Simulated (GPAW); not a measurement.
## 1T-SbTeI monolayer: work function by functional and basis

Aim: the work function of both faces of 1T-SbTeI monolayer, and its spread over functionals and bases. Where a layer proves gapped, the work function hangs on where the smearing puts the Fermi level, and the band edges take its place.

Program: GPAW 26.7.0. Level of theory: GPAW, PAW setups; layer in a repeated cell with vacuum, relaxation of atoms and in-plane cell, in the first sound run; inputs show where later runs differ. Results are calculated unless marked as measured.

Most raw output is cut from this account.

**1. Set-up**

The cell holds 3 atoms: 1 I, 1 Sb and 1 Te. Its edges and angles: a = 4.277 Å, b = 4.277 Å, c = 17.127 Å, α = 90.0°, β = 90.0°, γ = 120.0°. Vacuum lies along c.

As a file:

```
I Sb Te
1.0
     4.27725    0.00000    0.00000
    -2.13862    3.70421    0.00000
     0.00000    0.00000   17.12740
I Sb Te
1 1 1
Direct
  0.66667 0.33333 0.40870
  0.00000 0.00000 0.50399
  0.33333 0.66667 0.59130
```

**2. Relaxation**

Forces are removed first; all later runs use this geometry.

run.py

```python
import json
import numpy as np
from ase import Atoms
from ase.filters import FrechetCellFilter
from ase.optimize import BFGS
from gpaw import GPAW, PW

slab = Atoms(
    ['I', 'Sb', 'Te'],
    positions=[
        [2.13863, 1.23474, 7.00000],
        [0.00000, 0.00000, 8.63211],
        [-0.00000, 2.46947, 10.12743]],
    cell=[[4.27725, 0.0, 0.0], [-2.13862, 3.70421, 0.0], [0.0, 0.0, 17.1274]],
    pbc=[True, True, True])

slab.calc = GPAW(mode=PW(600), xc='PBE', kpts={'size': (9, 9, 1), 'gamma': True},
                 occupations={'name': 'fermi-dirac', 'width': 0.05}, nbands='160%',
                 convergence={'density': 1e-05}, maxiter=200,
                 symmetry={'tolerance': 1e-3}, txt='slab.txt')
result = {}
# The in-plane cell is free; stress needs a cell that repeats along all three vectors
path = []
opt = BFGS(FrechetCellFilter(slab, mask=[1, 1, 0, 0, 0, 1]), maxstep=0.2)
opt.attach(lambda: path.append((slab.get_potential_energy(), slab.positions.tolist(), slab.get_forces().tolist())))
result['relaxed'] = bool(opt.run(fmax=0.02, steps=45))
result['path'] = path
result['cell'] = slab.cell.tolist()
print('in-plane lattice', slab.cell.cellpar().round(4)[[0, 1, 5]])
energy = slab.get_potential_energy()
fermi = slab.calc.get_fermi_level()
v = slab.calc.get_electrostatic_potential().mean((0, 1)) - fermi
n = slab.calc.get_pseudo_density().mean((0, 1))
L = slab.cell[2, 2]
z = np.arange(len(v)) * L / len(v)
low, high = slab.positions[:, 2].min(), slab.positions[:, 2].max()
below, above = np.interp([low - 4.8, high + 4.8], z, v)
slopes = [np.interp(x, z, np.gradient(v, z)) for x in (low - 4.8, high + 4.8)]
eps = np.array([[slab.calc.get_eigenvalues(k, s) for k in range(len(slab.calc.get_ibz_k_points()))]
                for s in range(slab.calc.get_number_of_spins())]) - fermi
top, bottom = eps[eps < 0].max(), eps[eps > 0].min()
dipole = slab.get_dipole_moment()[2]
print(f'energy {energy:.4f} eV, Fermi level {fermi:.4f} eV, dipole {dipole:.5f} e A')
print(f'potential 4.8 A off the faces, from the Fermi level: lower {below:.4f} eV, upper {above:.4f} eV')
print(f'slope of the potential there: lower {slopes[0]:.5f}, upper {slopes[1]:.5f} eV/A')
print(f'nearest levels on the mesh: {top:.4f} and {bottom:.4f} eV')
print('magnetic moment', round(slab.get_magnetic_moment(), 3))
result.update(energy=energy, fermi=fermi, dipole=dipole, below=below, above=above, slopes=slopes, edges=[top, bottom],
              z=z.tolist(), v=v.tolist(), n=n.tolist(), positions=slab.positions.tolist(),
              forces=slab.get_forces(apply_constraint=False).tolist(), moments=slab.get_magnetic_moments().tolist())
json.dump(result, open('result.json', 'w'))
```

Run with:

```sh
OMP_NUM_THREADS=1 OPENBLAS_NUM_THREADS=1 python run.py
```

Wall time 7.4 min (1 thread of Intel Xeon at 2.60GHz (Ice Lake), shared host); peak memory 0.42 GiB.

This step gave:

```
dipole along the normal                    : 0.06217 e·Å
levels nearest the Fermi level on the mesh : -0.6398, 0.5371 eV from the Fermi level
```

Table of electrostatic potential energy of an electron (without an applied field's), less the Fermi level, planar mean by z:

```csv
z (Å),"electrostatic potential energy of an electron (without an applied field's), less the Fermi level, planar mean (eV)"
0.0,4.82
0.5,4.84
1.0,4.87
1.5,4.89
2.0,4.91
2.5,4.93
3.0,4.95
3.5,4.96
4.0,4.97
4.5,4.93
5.0,4.68
5.5,3.53
6.0,-1.13
6.5,-11.3
7.0,-8.83
7.5,-1.09
8.0,-2.43
8.5,-10.7
9.0,-9.84
9.5,-4.11
10.0,-8.73
10.5,-12.2
11.0,-2.60
11.5,2.63
12.0,4.12
12.5,4.51
13.0,4.63
13.5,4.67
14.0,4.69
14.5,4.72
15.0,4.74
15.5,4.76
16.0,4.78
16.5,4.80
17.0,4.82
```

The pseudo valence density, planar mean oscillates, so the rows of the table below give means over windows of 1 Å about each position, cut where the curve ends. Its maxima inside the range that stand out by 2 % of the span (Å: e/Å³): 6.1: 0.234, 7.2: 0.264, 8.7: 0.988, 10.8: 0.204. Its minima: 6.6: 0.116, 7.7: 0.196, 10.3: 0.0924.

Pseudo valence density, planar mean against z; means over each step:

```
z (Å)  pseudo valence density, planar mean (e/Å³)
    3                                      6.5e-5
    4                                     0.00128
    5                                      0.0243
    6                                       0.172
    7                                       0.201
    8                                       0.327
    9                                       0.628
   10                                       0.201
   11                                       0.152
   12                                      0.0284
   13                                     0.00184
   14                                      1.1e-4
   15                                      6.8e-6
```

The relaxation lowered the energy of the cell by 0.562 eV (energies extrapolated to zero smearing; the optimiser's log prints free energies). The largest force left on a free atom is 0.011 eV/Å.

**3. The slab's potential**

With the geometry fixed, the planar mean of the potential gives the vacuum level on each side.

This step: GPAW, PAW setups; slab in vacuum (GPAW 26.7.0).

The cell differs from the one that the last finished run ended in (c 17.127 → 17.705 Å).

Changes to run.py since step 2:

```diff
@@ -3,4 +3,2 @@
 from ase import Atoms
-from ase.filters import FrechetCellFilter
-from ase.optimize import BFGS
 from gpaw import GPAW, PW
@@ -10,21 +8,14 @@
     positions=[
-        [2.13863, 1.23474, 7.00000],
-        [0.00000, 0.00000, 8.63211],
-        [-0.00000, 2.46947, 10.12743]],
-    cell=[[4.27725, 0.0, 0.0], [-2.13862, 3.70421, 0.0], [0.0, 0.0, 17.1274]],
-    pbc=[True, True, True])
+        [2.15786, 1.24584, 7.00000],
+        [-0.00000, 0.00000, 9.03259],
+        [-0.00000, 2.49168, 10.70519]],
+    cell=[[4.31572, -0.0, 0.0], [-2.15785, 3.73752, 0.0], [0.0, 0.0, 17.7052]],
+    pbc=[True, True, False])
 
-slab.calc = GPAW(mode=PW(600), xc='PBE', kpts={'size': (9, 9, 1), 'gamma': True},
+slab.calc = GPAW(mode=PW(400), xc='PBE', kpts={'size': (9, 9, 1), 'gamma': True},
                  occupations={'name': 'fermi-dirac', 'width': 0.05}, nbands='160%',
                  convergence={'density': 1e-05}, maxiter=200,
+                 poissonsolver={'dipolelayer': 'xy'},
                  symmetry={'tolerance': 1e-3}, txt='slab.txt')
 result = {}
-# The in-plane cell is free; stress needs a cell that repeats along all three vectors
-path = []
-opt = BFGS(FrechetCellFilter(slab, mask=[1, 1, 0, 0, 0, 1]), maxstep=0.2)
-opt.attach(lambda: path.append((slab.get_potential_energy(), slab.positions.tolist(), slab.get_forces().tolist())))
-result['relaxed'] = bool(opt.run(fmax=0.02, steps=45))
-result['path'] = path
-result['cell'] = slab.cell.tolist()
-print('in-plane lattice', slab.cell.cellpar().round(4)[[0, 1, 5]])
 energy = slab.get_potential_energy()
```

Wall time 17 s (1 thread); peak memory 0.22 GiB.

This step gave:

| Property | Result |
| --- | --- |
| dipole along the normal | 0.04030 e·Å |
| levels nearest the Fermi level on the mesh | -0.6406, 0.5382 eV from the Fermi level |
| upper work function | 4.599 eV |
| lower work function | 5.052 eV |
| upper ionisation energy | 5.240 eV |

Table of electrostatic potential energy of an electron (without an applied field's), less the Fermi level, planar mean by z:

```csv
z (Å),"electrostatic potential energy of an electron (without an applied field's), less the Fermi level, planar mean (eV)"
0.0,4.83
0.5,5.05
1.0,5.05
1.5,5.05
2.0,5.05
2.5,5.05
3.0,5.05
3.5,5.05
4.0,5.05
4.5,5.02
5.0,4.92
5.5,4.47
6.0,2.55
6.5,-4.41
7.0,-12.8
7.5,-5.30
8.0,-0.540
8.5,-4.93
9.0,-12.4
9.5,-7.06
10.0,-4.50
10.5,-11.5
11.0,-9.23
11.5,-0.0872
12.0,3.37
12.5,4.29
13.0,4.52
13.5,4.58
14.0,4.59
14.5,4.60
15.0,4.60
15.5,4.60
16.0,4.60
16.5,4.60
17.0,4.60
17.5,4.69
```

The pseudo valence density, planar mean oscillates, so the rows of the table below give means over windows of 1 Å about each position, cut where the curve ends. Its maxima inside the range that stand out by 2 % of the span (Å: e/Å³): 6.5: 0.239, 7.6: 0.261, 9.1: 0.988, 11.2: 0.205. Its minima: 7.0: 0.118, 8.0: 0.196, 10.7: 0.0820.

Table of pseudo valence density, planar mean by z; means over each step:

z (Å), pseudo valence density, planar mean (e/Å³) and a bar:
```
        3      0.000 
        4      0.000 
        5      0.009 
        6      0.121 #####
        7      0.187 ########
        8      0.235 ##########
        9      0.690 ##############################
       10      0.273 ############
       11      0.150 #######
       12      0.064 ###
       13      0.005 
       14      0.000 
       15      0.000
```

The layer is gapped, so the Fermi level lies somewhere inside the gap, set by smearing and numerics, and these work functions are no property of the material; the band edges below the vacuum level are. The potential is flat to 2.6e-4 eV/Å where it is read, so the vacuum is wide enough.

**4. Self-consistent run: xc = "RPBE"**

The same geometry under RPBE, to see how far the functional moves the levels against the vacuum.

Changes to run.py since step 3:

```diff
@@ -14,3 +14,3 @@
 
-slab.calc = GPAW(mode=PW(400), xc='PBE', kpts={'size': (9, 9, 1), 'gamma': True},
+slab.calc = GPAW(mode=PW(400), xc='RPBE', kpts={'size': (9, 9, 1), 'gamma': True},
                  occupations={'name': 'fermi-dirac', 'width': 0.05}, nbands='160%',
```

It took 16 s on 1 thread; peak memory 0.22 GiB.

Numbers from this step:

```
dipole along the normal                    : 0.04104 e·Å
levels nearest the Fermi level on the mesh : -0.6652, 0.5625 eV from the Fermi level
upper work function                        : 4.482 eV
lower work function                        : 4.943 eV
upper ionisation energy                    : 5.147 eV
```

Electrostatic potential energy of an electron (without an applied field's), less the Fermi level, planar mean against z:

```csv
z (Å),"electrostatic potential energy of an electron (without an applied field's), less the Fermi level, planar mean (eV)"
0,4.71
1,4.94
2,4.94
3,4.94
4,4.94
5,4.81
6,2.44
7,-12.9
8,-0.670
9,-12.5
10,-4.64
11,-9.35
12,3.25
13,4.40
14,4.48
15,4.48
16,4.48
17,4.48
```

The pseudo valence density, planar mean oscillates, so the rows of the table below give means over windows of 1 Å about each position, cut where the curve ends. Its maxima inside the range that stand out by 2 % of the span (Å: e/Å³): 6.5: 0.239, 7.6: 0.261, 9.1: 0.989, 11.2: 0.204. Its minima: 7.0: 0.118, 8.0: 0.197, 10.7: 0.0825.

The pseudo valence density, planar mean by z; means over each step:

z (Å), pseudo valence density, planar mean (e/Å³) and a bar:
```
        3      0.000 
        4      0.001 
        5      0.009 
        6      0.121 #####
        7      0.187 ########
        8      0.235 ##########
        9      0.690 ##############################
       10      0.273 ############
       11      0.151 #######
       12      0.064 ###
       13      0.005 
       14      0.000 
       15      0.000
```

Force by atom:

| atom | x (eV/Å) | y (eV/Å) | z (eV/Å) | size |
| --- | --- | --- | --- | --- |
| I1 | 0.000 | 0.000 | -0.152 | 0.152 |
| Sb2 | 0.000 | 0.000 | -0.010 | 0.010 |
| Te3 | 0.000 | 0.000 | 0.163 | 0.163 |

The highest filled level lies 0.665 eV under the Fermi level, so the ionisation energy from the upper face is 4.482 + 0.665 = 5.147 eV, against 5.240 eV in the base run.

**5. Self-consistent run: xc = "revPBE"**

The same geometry under revPBE, to see how far the functional moves the levels against the vacuum.

Changes to run.py since step 4:

```diff
@@ -14,3 +14,3 @@
 
-slab.calc = GPAW(mode=PW(400), xc='RPBE', kpts={'size': (9, 9, 1), 'gamma': True},
+slab.calc = GPAW(mode=PW(400), xc='revPBE', kpts={'size': (9, 9, 1), 'gamma': True},
                  occupations={'name': 'fermi-dirac', 'width': 0.05}, nbands='160%',
```

The job ended after 17 s (1 thread; peak memory 0.22 GiB).

This step gave:

- dipole along the normal: 0.04078 e·Å
- levels nearest the Fermi level on the mesh: -0.6610, 0.5579 eV from the Fermi level
- upper work function: 4.487 eV
- lower work function: 4.945 eV
- upper ionisation energy: 5.148 eV

The electrostatic potential energy of an electron (without an applied field's), less the Fermi level, planar mean by z:

```csv
z (Å),"electrostatic potential energy of an electron (without an applied field's), less the Fermi level, planar mean (eV)"
0.0,4.72
0.5,4.95
1.0,4.95
1.5,4.95
2.0,4.95
2.5,4.95
3.0,4.94
3.5,4.94
4.0,4.94
4.5,4.92
5.0,4.81
5.5,4.37
6.0,2.46
6.5,-4.50
7.0,-12.9
7.5,-5.39
8.0,-0.635
8.5,-5.03
9.0,-12.5
9.5,-7.16
10.0,-4.60
10.5,-11.6
11.0,-9.32
11.5,-0.184
12.0,3.27
12.5,4.18
13.0,4.41
13.5,4.47
14.0,4.48
14.5,4.49
15.0,4.49
15.5,4.49
16.0,4.49
16.5,4.49
17.0,4.49
17.5,4.58
```

The highest filled level lies 0.661 eV under the Fermi level, so the ionisation energy from the upper face is 4.487 + 0.661 = 5.148 eV, against 5.240 eV in the base run.

**6. OptPBE vdW: xc = "optPBE-vdW"**

The same geometry under optPBE-vdW, to see how far the functional moves the levels against the vacuum (the van der Waals functionals take revPBE setups).

Changes to run.py since step 5:

```diff
@@ -14,3 +14,3 @@
 
-slab.calc = GPAW(mode=PW(400), xc='revPBE', kpts={'size': (9, 9, 1), 'gamma': True},
+slab.calc = GPAW(mode=PW(400), xc='optPBE-vdW', kpts={'size': (9, 9, 1), 'gamma': True},
                  occupations={'name': 'fermi-dirac', 'width': 0.05}, nbands='160%',
```

It took 28 s on 1 thread; peak memory 0.39 GiB.

This step gave:

```yaml
dipole_along_the_normal: 0.04055 e·Å
levels_nearest_the_fermi_level_on_the_mesh: -0.6596, 0.5591 eV from the Fermi level
upper_work_function: 4.790 eV
lower_work_function: 5.245 eV
upper_ionisation_energy: 5.449 eV
```

Table of electrostatic potential energy of an electron (without an applied field's), less the Fermi level, planar mean by z:

z (Å), electrostatic potential energy of an electron (without an applied field's), less the Fermi level, planar mean (eV) and a bar from the least value:
```
        0        5.0 ##############################
        1        5.2 ##############################
        2        5.2 ##############################
        3        5.2 ##############################
        4        5.2 ##############################
        5        5.1 ##############################
        6        2.7 ##########################
        7      -12.7 
        8       -0.6 ####################
        9      -12.4 #
       10       -4.5 ##############
       11       -9.2 ######
       12        3.5 ###########################
       13        4.7 #############################
       14        4.8 #############################
       15        4.8 #############################
       16        4.8 #############################
       17        4.8 #############################
```

The highest filled level lies 0.660 eV under the Fermi level, so the ionisation energy from the upper face is 4.790 + 0.660 = 5.449 eV, against 5.240 eV in the base run.

**7. Self-consistent run: xc = "vdW-DF2"**

The same geometry under vdW-DF2, to see how far the functional moves the levels against the vacuum (the van der Waals functionals take revPBE setups).

Changes to run.py since step 6:

```diff
@@ -14,3 +14,3 @@
 
-slab.calc = GPAW(mode=PW(400), xc='optPBE-vdW', kpts={'size': (9, 9, 1), 'gamma': True},
+slab.calc = GPAW(mode=PW(400), xc='vdW-DF2', kpts={'size': (9, 9, 1), 'gamma': True},
                  occupations={'name': 'fermi-dirac', 'width': 0.05}, nbands='160%',
```

The job ended after 30 s (1 thread; peak memory 0.39 GiB).

Numbers from this step:

```
dipole along the normal                    : 0.04138 e·Å
levels nearest the Fermi level on the mesh : -0.6567, 0.5584 eV from the Fermi level
upper work function                        : 4.930 eV
lower work function                        : 5.395 eV
upper ionisation energy                    : 5.587 eV
```

The highest filled level lies 0.657 eV under the Fermi level, so the ionisation energy from the upper face is 4.930 + 0.657 = 5.587 eV, against 5.240 eV in the base run.

**8. Self-consistent run: xc = "LDA"**

The same geometry under LDA, to see how far the functional moves the levels against the vacuum.

Changes to run.py since step 7:

```diff
@@ -14,3 +14,3 @@
 
-slab.calc = GPAW(mode=PW(400), xc='vdW-DF2', kpts={'size': (9, 9, 1), 'gamma': True},
+slab.calc = GPAW(mode=PW(400), xc='LDA', kpts={'size': (9, 9, 1), 'gamma': True},
                  occupations={'name': 'fermi-dirac', 'width': 0.05}, nbands='160%',
```

Elapsed: 15 s, on 1 thread; peak memory 0.21 GiB.

Numbers from this step:

```yaml
dipole_along_the_normal: 0.04005 e·Å
levels_nearest_the_fermi_level_on_the_mesh: -0.6024, 0.5004 eV from the Fermi level
upper_work_function: 4.892 eV
lower_work_function: 5.342 eV
upper_ionisation_energy: 5.495 eV
```

The electrostatic potential energy of an electron (without an applied field's), less the Fermi level, planar mean by z:

| z (Å) | electrostatic potential energy of an electron (without an applied field's), less the Fermi level, planar mean (eV) |
| --- | --- |
| 0.0 | 5.12 |
| 0.5 | 5.34 |
| 1.0 | 5.34 |
| 1.5 | 5.34 |
| 2.0 | 5.34 |
| 2.5 | 5.34 |
| 3.0 | 5.34 |
| 3.5 | 5.34 |
| 4.0 | 5.34 |
| 4.5 | 5.31 |
| 5.0 | 5.21 |
| 5.5 | 4.77 |
| 6.0 | 2.85 |
| 6.5 | -4.09 |
| 7.0 | -12.5 |
| 7.5 | -4.95 |
| 8.0 | -0.174 |
| 8.5 | -4.53 |
| 9.0 | -12.0 |
| 9.5 | -6.67 |
| 10.0 | -4.12 |
| 10.5 | -11.2 |
| 11.0 | -8.89 |
| 11.5 | 0.238 |
| 12.0 | 3.68 |
| 12.5 | 4.59 |
| 13.0 | 4.82 |
| 13.5 | 4.87 |
| 14.0 | 4.89 |
| 14.5 | 4.89 |
| 15.0 | 4.89 |
| 15.5 | 4.89 |
| 16.0 | 4.89 |
| 16.5 | 4.89 |
| 17.0 | 4.89 |
| 17.5 | 4.99 |

The highest filled level lies 0.602 eV under the Fermi level, so the ionisation energy from the upper face is 4.892 + 0.602 = 5.495 eV, against 5.240 eV in the base run.

[end of part 1 of 2]

[Logs are printed without paths, hosts, clocks, repeated set-up lines and the standing remarks that a program may print on its own settings, such as how far it seeks lower states.]

[Hosts, paths, dates, database ids (printed as entryN), source tags and the programs' standing remarks are cut or masked in the printed files.]
